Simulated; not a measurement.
## From contact to tunnelling in a linear In chain

Aim: how does the conductance of a linear In chain fall as one bond is opened?

Calculated with an electronic-structure code; DFT LDA, plane waves, PAW; relaxation of a chain's period, in the first sound run; inputs show where later runs differ.

## (1) The structure

The cell holds 1 atom: 1 In. Its edges and angles: a = 7.500 Å, b = 7.500 Å, c = 2.641 Å, α = 90.0°, β = 90.0°, γ = 90.0°. Vacuum lies along a and b. The structure's axis is c.

## (2) The relaxed wire

Band widths follow the bond lengths, so the chain is relaxed first. The atoms and the third cell vector are free; the box across stays fixed as vacuum. Moments are seeded so that a magnetic state can form if it lies lower. A Fermi-Dirac smearing is set since the result may be a metal. The pressure printed is a third of the stress's trace over the whole box, vacuum included; only the stress along the axis is relaxed.

Input file input.yaml:

```yaml
crystal:
  lattice:
    - [7.5, 0.0, 0.0]
    - [0.0, 7.5, 0.0]
    - [0.0, 0.0, 2.6412]
  atoms:
    - { symbol: In, position: [0.5, 0.5, 0.0], spin: 0.5 }
magnetization:
  spin_polarized: true
kpoints:
  mp_grid: { grid: [1, 1, 31] }
scf:
  occupations: { method: fermi_dirac, width: 0.05 }
hamiltonian:
  xc: lda
relax:
  cell: { fix: [a, b, alpha, beta, gamma] }
  max_steps: 60
```

Command:

```sh
> dft run input.yaml --threads 4 --pin off --max-ram 8192MiB --backend cpu --events-out ev --progress --plain --runs-dir out
```

Numbers of over 12 decimals in the logs are rounded to 6 here.

What it wrote:

```text
Engine: dft, x86_64-unknown-linux-gnu
Pseudopotentials: kind: paw
Pseudopotential: In, paw, valence charge 13, recommended cutoff 420 eV (normal), In.paw
Functional definition: SPW92
  exchange = slater_x
  correlation = pw_c
Crystal: 1 atoms, lattice volume = 148.567 Å³
Basis set: ecut = 420 eV, 2929 PW (Γ)
Bands: 11, of which v1, the nominal top of the filled ones, is band 7 counted from 1 (6 counted from 0)
Symmetry: 16 space group operations
Space group: P4/mmm (ITA 123), of the structure as read, at distance tolerance 5.3e-5 Å
Magnetic group: BNS 123.339 (UNI 999), of the structure as read, at distance tolerance 5.3e-5 Å
k-points: 16 of 31
Non-local potential: In, projectors of the file, l = 0: 2, l = 1: 2, l = 2: 2, l = 3: 2
PAW form: soft (Blöchl's): semilocal exchange-correlation on the pseudo side does not see the compensation charge
PAW frozen core: In, regenerated for the run's functional, and the local potential with it (the file was generated under x = pbe(κ = 0.804, μ = 0.219515), c = pbe(β = 0.066725))
PAW one-centre angular grid: In, 590 points (default); XC on 64 Gauss nodes
Initial density: superposition of atomic densities (neutral atoms: chi_scale 0, normalization atom)
Starting moments: Σ|m| = 0.5 μB on 1 of 1 site
Initial wavefunctions: pseudopotential atomic-orbital guess
Functional: x = slater, c = lda
iter 1 solved again at ethr=1.74e-3 eV; its pass at ethr=3.10e-3 eV (dr2=2.27e-1 eV) is discarded
SCF iter   1: F=—  HF=-5455.635158 eV  |F-HF|=—  |Δ(HF+E_count)|=         —  Δρ=1.29e-2 (↑1.29e-2 ↓9.57e-3)  dr2=2.31e-1  dr2_m=1.41e-1  M=0.078 μB ∫|m|=0.078 μB  β_m=0.30  ethr=1.74e-3  ⟨swp⟩=1.0  Hψ=2918  notcnv=0
preconditioner: auto → LDOS  [metal: Δε(μ)=0.087 eV  Ē_g=16.132 eV  σ=0.050 eV  W_gap=0.39  n_scr=12 (ndim 8)  ℏωp=11.0 eV  f_vac=0.601  D(μ)=1.57/eV (n_scr^D=8)]
spin=Collinear: LDOS preconditioning applied to the charge; magnetization (m = ρ↑ − ρ↓) channel mixes plain (no charge-response kernel on spin).
SCF iter   2: F=—  HF=-5455.594753 eV  |F-HF|=—  |Δ(HF+E_count)|=   4.04e-2  Δρ=8.39e-3 (↑8.39e-3 ↓7.38e-3)  dr2=1.09e-1  dr2_m=7.10e-2  M=0.061 μB ∫|m|=0.061 μB  β_m=0.30  ethr=1.74e-3  ⟨swp⟩=1.4  Hψ=364  notcnv=0
SCF iter   3: F=—  HF=-5455.566938 eV  |F-HF|=—  |Δ(HF+E_count)|=   2.78e-2  Δρ=6.11e-3 (↑4.32e-3 ↓6.11e-3)  dr2=1.67e-2  dr2_m=3.58e-2  M=0.049 μB ∫|m|=0.049 μB  β_m=0.30  ethr=8.35e-4  ⟨swp⟩=2.6  Hψ=719  notcnv=0
SCF iter   4: F=—  HF=-5455.567647 eV  |F-HF|=—  |Δ(HF+E_count)|=   7.08e-4  Δρ=4.05e-3 (↑4.05e-3 ↓3.30e-3)  dr2=3.63e-3  dr2_m=1.80e-2  M=0.040 μB ∫|m|=0.040 μB  β_m=0.30  ethr=1.28e-4  ⟨swp⟩=2.3  Hψ=720  notcnv=0
SCF iter   5: F=—  HF=-5455.568865 eV  |F-HF|=—  |Δ(HF+E_count)|=   1.22e-3  Δρ=2.67e-3 (↑2.67e-3 ↓2.55e-3)  dr2=1.39e-3  dr2_m=9.07e-3  M=0.033 μB ∫|m|=0.033 μB  β_m=0.30  ethr=2.79e-5  ⟨swp⟩=2.2  Hψ=554  notcnv=0
SCF iter   6: F=—  HF=-5455.569752 eV  |F-HF|=—  |Δ(HF+E_count)|=   8.86e-4  Δρ=1.84e-3 (↑1.84e-3 ↓1.83e-3)  dr2=5.34e-5  dr2_m=4.57e-3  M=0.027 μB ∫|m|=0.027 μB  β_m=0.30  ethr=1.07e-5  ⟨swp⟩=2.1  Hψ=407  notcnv=0
SCF iter   7: F=—  HF=-5455.570328 eV  |F-HF|=—  |Δ(HF+E_count)|=   5.76e-4  Δρ=1.30e-3 (↑1.30e-3 ↓1.30e-3)  dr2=2.16e-5  dr2_m=2.31e-3  M=0.023 μB ∫|m|=0.023 μB  β_m=0.30  ethr=4.11e-7  ⟨swp⟩=1.5  Hψ=384  notcnv=0
Mixer restart at iter 7: flushing history
spin-set hold released at iteration 7 (site moments contracting): the magnetisation degrees of freedom join the quasi-Newton model from the next iteration; the mixer history was flushed
SCF iter   8: F=—  HF=-5455.570623 eV  |F-HF|=—  |Δ(HF+E_count)|=   2.95e-4  Δρ=9.28e-4 (↑9.28e-4 ↓9.27e-4)  dr2=1.24e-5  dr2_m=1.17e-3  M=0.019 μB ∫|m|=0.019 μB  β_m=0.65  ethr=1.66e-7  ⟨swp⟩=1.1  Hψ=360  notcnv=0
SCF iter   9: F=—  HF=-5455.570991 eV  |F-HF|=—  |Δ(HF+E_count)|=   3.69e-4  Δρ=4.87e-5 (↑4.31e-5 ↓4.87e-5)  dr2=5.06e-7  dr2_m=2.81e-6  M=0.007 μB ∫|m|=0.007 μB  β_m=0.82  ethr=9.56e-8  ⟨swp⟩=2.8  Hψ=556  notcnv=0
SCF iter  10: F=—  HF=-5455.571004 eV  |F-HF|=—  |Δ(HF+E_count)|=   1.33e-5  Δρ=2.75e-5 (↑2.43e-5 ↓2.75e-5)  dr2=1.16e-7  dr2_m=9.06e-7  M=0.004 μB ∫|m|=0.004 μB  β_m=0.91  ethr=7.69e-10  ⟨swp⟩=5.0  Hψ=1163  notcnv=0
SCF iter  11: F=—  HF=-5455.571011 eV  |F-HF|=—  |Δ(HF+E_count)|=   6.29e-6  Δρ=3.38e-6 (↑3.38e-6 ↓2.89e-6)  dr2=2.95e-8  dr2_m=3.67e-9  M=0.000 μB ∫|m|=0.000 μB  β_m=0.84  ethr=7.69e-10  ⟨swp⟩=5.0  Hψ=1168  notcnv=0
SCF iter  12: F=—  HF=-5455.571011 eV  |F-HF|=—  |Δ(HF+E_count)|=   1.52e-8  Δρ=1.09e-6 (↑9.84e-7 ↓1.09e-6)  dr2=4.57e-9  dr2_m=1.67e-10  M=0.000 μB ∫|m|=0.000 μB  β_m=0.78  ethr=2.27e-10  ⟨swp⟩=3.8  Hψ=942  notcnv=0
SCF iter  13: F=—  HF=-5455.571011 eV  |F-HF|=—  |Δ(HF+E_count)|=  9.09e-12  Δρ=2.62e-7 (↑2.62e-7 ↓2.41e-7)  dr2=2.81e-10  dr2_m=2.32e-11  M=0.000 μB ∫|m|=0.000 μB  β_m=0.89  ethr=3.51e-11  ⟨swp⟩=3.0  Hψ=898  notcnv=0
SCF iter  14: F=-5455.571011 eV  HF=-5455.571011 eV  |F-HF|=5.46e-12  |Δ(HF+E_count)|=  1.92e-10  Δρ=5.12e-8 (↑5.12e-8 ↓4.39e-8)  dr2=1.24e-11  dr2_m=1.27e-12  M=0.000 μB ∫|m|=0.000 μB  ethr=2.16e-12  ⟨swp⟩=2.4  Hψ=703  notcnv=0
WARN: the starting moments were not kept: the SCF closed with an absolute magnetisation of 4.6e-6 μB, where they sum to 0.5 μB in size (1 site). That is at most 0.1 of that sum. Measured as dr2_m measures the in/out step, that magnetisation stands 1.2e-12 eV from none, at or under the dr2_threshold of 1.0e-7 eV: it is no larger than a step whose dr2_m would equal this threshold. The system may hold no moment; this SC [...]
SCF 1 converged in 14 iterations: F = -5455.571011 eV  dr2 = 1.24e-11
  greatest PAW one-centre occupation: 0.983 electrons in one spin orbital (limit 2), on the In atom at site 0 (counted from 0), in its partial waves of l = 2
relax step   1: F+E_penalty+E_count = -5455.57101065 eV  Δ(F+E_penalty+E_count) = +0.000e0 eV  max|allowed force component| = 0.000e0 eV/Å  Δτ_max = 0.0000 Å  P = +0.378 GPa  Ω = 148.567 Å³  fix = [a, b, alpha, beta, gamma]  reactions: a +0.194, b +0.194 GPa  (14 SCF iters, dr2 threshold 1.00e-7 eV, accepted)
Crystal: 1 atoms, lattice volume = 150.504 Å³
Basis set: ecut = 420 eV, 3009 PW (Γ)
Initial density: handed on by an earlier stage of this run
Starting moments: Σ|m| = 0.5 μB on 1 of 1 site; this step starts from the density that it was given
Initial wavefunctions: those handed on with the density
iter 1 solved again at ethr=4.44e-6 eV; its pass at ethr=3.10e-3 eV (dr2=5.77e-4 eV) is discarded
[...]
preconditioner: auto → none  [insulator: Δε(μ)=0.182 eV  Ē_g=16.031 eV  σ=0.050 eV  W_gap=0.70  n_scr=12 (ndim 8)  ℏωp=10.9 eV  f_vac=0.629  D(μ)=1.50/eV (n_scr^D=8)  ε∞_Penn≈1.5]
SCF iter   2: F=—  HF=-5455.576301 eV  |F-HF|=—  |Δ(HF+E_count)|=   5.09e-6  Δρ=4.02e-5 (↑4.02e-5 ↓3.57e-5)  dr2=7.37e-6  dr2_m=4.49e-7  M=-0.000 μB ∫|m|=0.000 μB  β_m=0.51  ethr=6.22e-8  ⟨swp⟩=2.4  Hψ=563  notcnv=0
SCF iter   3: F=—  HF=-5455.576299 eV  |F-HF|=—  |Δ(HF+E_count)|=   1.90e-6  Δρ=8.04e-6 (↑8.04e-6 ↓5.49e-6)  dr2=8.14e-8  dr2_m=2.42e-8  M=-0.000 μB ∫|m|=0.000 μB  β_m=0.57  ethr=3.21e-8  ⟨swp⟩=2.2  Hψ=560  notcnv=0
iter 4 did not close the SCF: its close was put off for a magnetic moment that had not settled (scf_convergence_deferred on its scf_iter line)
SCF iter   4: F=-5455.576299 eV  HF=-5455.576299 eV  |F-HF|=2.18e-9  |Δ(HF+E_count)|=   2.21e-8  Δρ=2.37e-6 (↑2.37e-6 ↓1.81e-6)  dr2=6.17e-9  dr2_m=2.36e-9  M=-0.000 μB ∫|m|=0.000 μB  β_m=0.62  ethr=2.08e-10  ⟨swp⟩=4.0  Hψ=1060  notcnv=0
iter 5 did not close the SCF: its close was put off for a magnetic moment that had not settled (scf_convergence_deferred on its scf_iter line)
SCF iter   5: F=-5455.576299 eV  HF=-5455.576299 eV  |F-HF|=4.68e-10  |Δ(HF+E_count)|=   3.46e-9  Δρ=3.80e-7 (↑3.80e-7 ↓3.80e-7)  dr2=2.75e-11  dr2_m=1.89e-10  M=-0.000 μB ∫|m|=0.000 μB  β_m=0.81  ethr=2.68e-11  ⟨swp⟩=1.5  Hψ=1068  notcnv=0
iter 6 did not close the SCF: its close was put off for a magnetic moment that had not settled (scf_convergence_deferred on its scf_iter line)
SCF iter   6: F=-5455.576299 eV  HF=-5455.576299 eV  |F-HF|=1.06e-10  |Δ(HF+E_count)|=  7.29e-10  Δρ=1.54e-7 (↑1.54e-7 ↓1.51e-7)  dr2=4.10e-13  dr2_m=3.22e-11  M=-0.000 μB ∫|m|=0.000 μB  β_m=0.90  ethr=1.00e-12  ⟨swp⟩=1.0  Hψ=1037  notcnv=0
SCF iter   7: F=-5455.576299 eV  HF=-5455.576299 eV  |F-HF|=1.09e-11  |Δ(HF+E_count)|=  2.03e-10  Δρ=4.86e-8 (↑4.75e-8 ↓4.86e-8)  dr2=2.09e-13  dr2_m=3.10e-12  M=-0.000 μB ∫|m|=0.000 μB  ethr=1.00e-12  ⟨swp⟩=1.0  Hψ=952  notcnv=0
the starting moments were not kept: the SCF closed with an absolute magnetisation of 8.8e-6 μB, where they sum to 0.5 μB in size (1 site). That is at most 0.1 of that sum. Measured as dr2_m measures the in/out step, that magnetisation stands 4.1e-12 eV from none, at or under the dr2_threshold of 4.8e-8 eV: it is no larger than a step whose dr2_m would equal this threshold.
SCF 3 converged in 7 iterations: F = -5455.576299 eV  dr2 = 2.09e-13
relax step   3: F+E_penalty+E_count = -5455.57629930 eV  Δ(F+E_penalty+E_count) = -2.326e-4 eV  max|allowed force component| = 0.000e0 eV/Å  Δτ_max = 0.0000 Å  P = +0.144 GPa  Ω = 150.945 Å³  energy of the carried Pulay correction = -7.903e-5 eV  fix = [a, b, alpha, beta, gamma]  reactions: a +0.193, b +0.193 GPa  (7 SCF iters, dr2 threshold 4.77e-8 eV, accepted)
Initial wavefunctions: pseudopotential atomic-orbital guess (no wavefunctions were taken with the density)
iter 1 solved again at ethr=3.78e-7 eV; its pass at ethr=3.10e-3 eV (dr2=4.91e-5 eV) is discarded
SCF iter   1: F=—  HF=-5455.576374 eV  |F-HF|=—  |Δ(HF+E_count)|=         —  Δρ=6.09e-6 (↑6.08e-6 ↓6.09e-6)  dr2=4.03e-8  dr2_m=3.37e-12  M=-0.000 μB ∫|m|=0.000 μB  β_m=0.30  ethr=3.78e-7  ⟨swp⟩=3.2  Hψ=3448  notcnv=0
eigensolver tolerance schedule: the retry pair's looser diagonalisation over-reported the residual by 1219.10 of it (diagonalisation noise at 0.17 of the residual, at the tolerance the schedule requests for it); recorded, not acted on — ethr = c·dr2/N_el stays at c = 1.0e-1
preconditioner: auto → none  [insulator: Δε(μ)=0.183 eV  Ē_g=16.030 eV  σ=0.050 eV  W_gap=0.70  n_scr=12 (ndim 8)  ℏωp=10.9 eV  f_vac=0.629  D(μ)=1.50/eV (n_scr^D=8)  ε∞_Penn≈1.5]
SCF iter   2: F=—  HF=-5455.576374 eV  |F-HF|=—  |Δ(HF+E_count)|=   3.45e-7  Δρ=4.07e-6 (↑4.06e-6 ↓4.07e-6)  dr2=1.62e-8  dr2_m=2.26e-12  M=-0.000 μB ∫|m|=0.000 μB  β_m=0.54  ethr=3.10e-10  ⟨swp⟩=2.4  Hψ=569  notcnv=0
SCF iter   3: F=—  HF=-5455.576375 eV  |F-HF|=—  |Δ(HF+E_count)|=   4.88e-7  Δρ=6.67e-7 (↑6.63e-7 ↓6.67e-7)  dr2=3.88e-10  dr2_m=7.90e-13  M=-0.000 μB ∫|m|=0.000 μB  β_m=0.57  ethr=1.24e-10  ⟨swp⟩=2.0  Hψ=568  notcnv=0
SCF iter   4: F=-5455.576375 eV  HF=-5455.576375 eV  |F-HF|=9.37e-11  |Δ(HF+E_count)|=   1.75e-8  Δρ=6.07e-8 (↑5.60e-8 ↓6.07e-8)  dr2=4.78e-12  dr2_m=3.23e-13  M=-0.000 μB ∫|m|=0.000 μB  ethr=1.00e-12  ⟨swp⟩=4.5  Hψ=1638  notcnv=0
the starting moments were not kept: the SCF closed with an absolute magnetisation of 2.8e-6 μB, where they sum to 0.5 μB in size (1 site). That is at most 0.1 of that sum. Measured as dr2_m measures the in/out step, that magnetisation stands 4.2e-13 eV from none, at or under the dr2_threshold of 1.0e-11 eV: it is no larger than a step whose dr2_m would equal this threshold.
SCF 4 converged in 4 iterations: F = -5455.576375 eV  dr2 = 4.78e-12
relax step   4: F+E_penalty+E_count = -5455.57637468 eV  Δ(F+E_penalty+E_count) = -7.538e-5 eV  max|allowed force component| = 0.000e0 eV/Å  Δτ_max = 0.0000 Å  P = +0.144 GPa  Ω = 150.945 Å³  fix = [a, b, alpha, beta, gamma]  reactions: a +0.193, b +0.193 GPa  stress off target by 4.53e-2 GPa on what of the cell is left free  SCF on the basis re-selected at this cell (its energy is not comparable with the rows above)  (4 SCF iters)
basis re-selected at this cell: Δ(F+E_penalty+E_count) = -7.538e-5 eV, ΔP = -0.000 GPa vs the last step (what re-selecting the basis moved, of the pressure what is left beyond the Pulay correction that the steps carried, after the strain that the cell walked since its last selection, with what the two solves' SCF thresholds leave and, on support functions, any second-order correction that the steps lacked; it is no measure of the basis error at this ecutwfc). This SCF's stress stands 4.53e-2 GPa from its target on what of the cell is left free (relax.cell.stress_tol is 5.00e-2 GPa) and its largest allowed force component is 0.00e0 eV/Å (relax.f_tol is 1.00e-2 eV/Å): [rest of the remark cut]
SCF converged after 4 iterations
Magnetization: -0.0000 μB (6.5000 up, 6.5000 down)
Absolute magnetization: 0.0000 μB (∫|ρ↑−ρ↓|, with the PAW one-centre terms)
Spin contamination: 0.0000 ħ² per cell (⟨S²⟩ above its minimum at these occupations)
Per-site moments (μB) at R_I (Å): [(-4.779738889935614e-7, 1.106932)]
Free energy (F): -5455.576375 eV
Harris-Foulkes:  -5455.576375 eV  (|F-HF|=9.37e-11)
Internal energy: -5455.563033 eV  (E = F + TS)
E sigma→0 (E₀):  -5455.569704 eV
Entropy (-TS):   -0.013342 eV (-13.342 meV/atom)
Fermi energy:    -1.482452 eV
--- Per-component energies (eV) ---
  E_band       = -177.551699
  E_kinetic    = 241.640469
  E_local      = -2569.760668  (includes V_loc(G=0)·N_el)
  E_nonlocal   = 368.854603
  E_hartree    = 1089.953087
  E_xc         = -212.691619
  E_vxc        = -99.750660  (∫ρ·V_xc dr)
  E_paw        = -4012.302068  (= ΣΔE_a)
  E_vpaw       = -298.441659  (= ΣTr[D̂ρ^β])
  E_aug_tail   = 0.000025  (compensation charges beyond the density's cutoff)
  E_ewald      = -361.541400
  E_core_change = 0.284536  (= ΣΔE_core)
  E_smearing   = -0.013342  (= −TS)
  E_closure    = -0.000000  (closes the sum)
  Σ components = -5455.576375   (vs F -5455.576375, Δ=0.00e0)
--- Forces (eV/Å), atoms counted from 1 ---
  atom   1  In    -0.00000000    -0.00000000     0.00000000
  max |Σ_I F_I| component: 1.26e-29 eV/Å
--- Stress (GPa, compression-positive) ---
        0.193182       0.000000       0.000000
        0.000000       0.193182       0.000000
        0.000000       0.000000       0.045329
  P = ⅓ Tr σ = 0.1439 GPa (1.439 kbar)
--- Relaxed structure (3 steps of the walk, 3 accepted, 1 SCFs on fresh bases) ---
  F+E_penalty+E_count = -5455.57637468 eV   max|allowed force component| = 0.000e0 eV/Å   (the final SCF, on the basis selected at the relaxed cell)
  cell:  # Å, volume = 150.9453 Å³
    - [7.5, 0.0, 0.0]
    - [0.0, 7.5, 0.0]
    - [0.0, 0.0, 2.683472]
  atoms:
    - { symbol: In, position: [0.5, 0.5, 0.0] }
```

Elapsed: 6.7 s, on 4 threads of AMD EPYC 7R43, shared host; peak memory 0.43 GiB.

Relaxation path:

| step | energy less that of the first step (eV) | largest force component (eV/Å) | pressure (GPa) | volume (Å³) |
| --- | --- | --- | --- | --- |
| 1 | 0.0000 | 0.0000 | 0.38 | 148.57 |
| 2 | -0.0051 | 0.0000 | 0.18 | 150.50 |
| 3 | -0.0053 | 0.0000 | 0.14 | 150.95 |
| 4* | -0.0054 | 0.0000 | 0.14 | 150.95 |

Relaxation steps marked * repeat the geometry before them on a plane-wave basis chosen anew for their cell, so energy and pressure can jump there.

| cell as run | before | after | change |
| --- | --- | --- | --- |
| c (Å) | 2.641 | 2.683 | +1.6 % |

The relaxed structure:

```xyz
1
Lattice="7.5000 0.0000 0.0000 0.0000 7.5000 0.0000 0.0000 0.0000 2.6835" Properties=species:S:1:pos:R:3
In    3.7500    3.7500    0.0000
```

This step gave:

* energy at zero smearing: -5455.5697 eV
* cell length along the wire: 2.683 Å

The cell's length comes to 2.683 Å with no moment.

(Continued in part 2 of 4.)

[Logs are printed without paths, hosts, clocks, repeated set-up lines and the standing remarks that a program may print on its own settings, such as how far it seeks lower states.]

[Hosts, paths, dates, database ids (printed as entryN), source tags and the programs' standing remarks are cut or masked in the printed files.]
